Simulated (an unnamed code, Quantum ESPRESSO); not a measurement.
# TiTe2 (Fm-3m): faulty phonon inputs

Wanted: the program's answer to mistakes in the inputs for TiTe2 (Fm-3m).

Calculated with Quantum ESPRESSO 7.5; DFT LDA, scalar-relativistic, plane waves, GBRV ultrasoft pseudopotentials.

Most raw output is cut from this account.

The structure was built from a prototype and need not be the compound's stable phase.

**1. Set-up**

Symmetry: Fm-3m, No. 225, cubic system. The conventional cell has a = 6.728 Å, b = 6.728 Å, c = 6.728 Å, α = 90.00°, β = 90.00°, γ = 90.00°. Nearest to Ti lie 8 Te at 2.91 Å. Nearest to Te lie 4 Ti at 2.91 Å. Farther neighbours and most contacts between anions are not listed.

**2. Self-consistent run for the response**

Perturbation theory inherits every error of the wavefunctions, so the threshold is set near the limit of the arithmetic. Occupations are smeared.

File scf.in:

```
&CONTROL
  calculation = 'scf'
  prefix      = 'x'
  outdir      = './tmp'
  pseudo_dir  = './pseudo'
  tprnfor     = .true.
  tstress     = .true.
/
&SYSTEM
  ibrav       = 2
  celldm(1)   = 12.71328281
  nat         = 3
  ntyp        = 2
  ecutwfc     = 40.0
  ecutrho     = 240.0
  occupations = 'smearing'
  smearing    = 'mv'
  degauss     = 0.02
/
&ELECTRONS
  conv_thr         = 1.0d-12
  mixing_beta      = 0.7
  electron_maxstep = 100
/
ATOMIC_SPECIES
 Ti     47.8670  Ti.upf
 Te    127.6000  Te.upf
ATOMIC_POSITIONS crystal
 Ti     0.000000000   0.000000000   0.000000000
 Te     0.750000000   0.750000000   0.750000000
 Te     0.250000000   0.250000000   0.250000000
K_POINTS automatic
 8 8 8 0 0 0
```

Started as:

```console
$ OMP_NUM_THREADS=1 mpirun -n 4 pw.x -nk 4 -in scf.in > scf.out
```

Run time: 9.9 s. Hardware: 4 MPI ranks of Arm Neoverse V2, shared host; 39 s of CPU time.

Read from the output:

| Quantity | Value |
| --- | --- |
| volume per atom | 25.37 Å³ |
| pressure | 0.001 GPa |
| gap on the k-mesh | 0 eV |

The cell stands at 0.001 GPa, close enough for phonons.

**3. Linear response at Γ**

At q = 0 one unit cell holds all displacements; symmetry groups them into irreducible representations that are solved one by one. With smeared occupations no response to a homogeneous field can be asked.

File ph.in:

```
phonons
&INPUTPH
  prefix       = 'x'
  outdir       = './tmp'
  fildyn       = 'g.dyn'
  tr2_ph       = 1.0d-18
  alpha_mix(1) = 0.4
  nmix_ph      = 8
/
0.000000000000 0.000000000000 0.000000000000
```

Started as:

```console
$ OMP_NUM_THREADS=1 mpirun -n 4 ph.x -nk 4 -in ph.in > ph.out
```

It took 3.1 min on 4 MPI ranks.

Read from the output:

```
largest acoustic frequency at the zone centre before the sum rule : -6.83 cm⁻¹
highest optical zone-centre mode (no LO-TO term)                  : 138.9 cm⁻¹
lowest optical zone-centre mode                                   : 115.6 cm⁻¹
```

The acoustic modes at Γ come out as far as 6.8 cm⁻¹ from zero, where they should vanish, a small numerical error.

**4. Self-consistent run for the response: a smearing far too narrow for the mesh**

A fault is put into the input on purpose.

Changes to scf.in since step 2:

```diff
@@ -17,8 +17,8 @@
   smearing    = 'mv'
-  degauss     = 0.02
+  degauss     = 5.0d-04
 /
 &ELECTRONS
-  conv_thr         = 1.0d-12
+  conv_thr         = 1.0d-10
   mixing_beta      = 0.7
-  electron_maxstep = 100
+  electron_maxstep = 60
 /
```

Started as:

```console
$ OMP_NUM_THREADS=1 mpirun -n 4 pw.x -nk 4 -in scf.in > scf.out
```

Wall time 7.8 s (4 MPI ranks); 31 s of CPU time.

The program raised no error, yet the settings are not those of a careful run.

The fault: a smearing far too narrow for the mesh; the pressure is 0.08300 GPa against 0.001 GPa in the sound run.

With so few points the Fermi surface is sampled by chance; width and mesh have to be chosen together.

**5. Linear response at Γ: a smearing far too narrow for the mesh**

The response is run on the faulty ground state of the step before.

It starts from a fresh copy of the ground state of step 4.

File ph.in:

```
phonons
&INPUTPH
  prefix       = 'x'
  outdir       = './tmp'
  fildyn       = 'b.dyn'
  tr2_ph       = 1.0d-18
  alpha_mix(1) = 0.4
  nmix_ph      = 8
  niter_ph     = 50
/
0.000000000000 0.000000000000 0.000000000000
```

Started as:

```console
$ OMP_NUM_THREADS=1 mpirun -n 4 ph.x -nk 4 -in ph.in > ph.out
```

Wall time 3 min (4 MPI ranks).

The run ended normally, but on settings that are not sound.

The fault: a smearing far too narrow for the mesh; the modes run from -7 to 165 cm⁻¹, where the sound run has -7 to 139 cm⁻¹.

With so few points the Fermi surface is sampled by chance; width and mesh have to be chosen together.

**6. Self-consistent run for the response: a wrong count of atoms**

Changes to scf.in since step 4:

```diff
@@ -11,3 +11,3 @@
   celldm(1)   = 12.71328281
-  nat         = 3
+  nat         = 4
   ntyp        = 2
@@ -17,3 +17,3 @@
   smearing    = 'mv'
-  degauss     = 5.0d-04
+  degauss     = 0.02
 /
```

Started as:

```console
$ OMP_NUM_THREADS=1 mpirun -n 4 pw.x -nk 4 -in scf.in > scf.out
```

Run time: 0.49 s. Hardware: 4 MPI ranks.

The program refused the input: “Error in routine read_cards (4): wrong number of columns in ATOMIC_POSITIONS”.

The fault: a wrong count of atoms.

The count has to match the list of positions.

**7. Outcome**

```json
{"A smearing far too narrow for the mesh (pw.x)": "ran to the end; the pressure is 0.08300 GPa against 0.001 GPa in the sound run", "A smearing far too narrow for the mesh (ph.x)": "ran to the end; the modes run from -7 to 165 cm⁻¹, where the sound run has -7 to 139 cm⁻¹", "A wrong count of atoms (pw.x)": "refused: Error in routine read_cards (4): wrong number of columns in ATOMIC_POSITIONS"}
```

**Reading.** An error message ends the chain for a wrong count of atoms. It runs on without an error for a smearing far too narrow for the mesh; there the results, not the exit status, have to be read.

[Host names and launcher messages were left out of these logs when they were recorded.]

[Logs are printed without paths, hosts, clocks, repeated set-up lines and the standing remarks that a program may print on its own settings, such as how far it seeks lower states.]

[Hosts, paths, dates, database ids (printed as entryN), source tags and the programs' standing remarks are cut or masked in the printed files.]
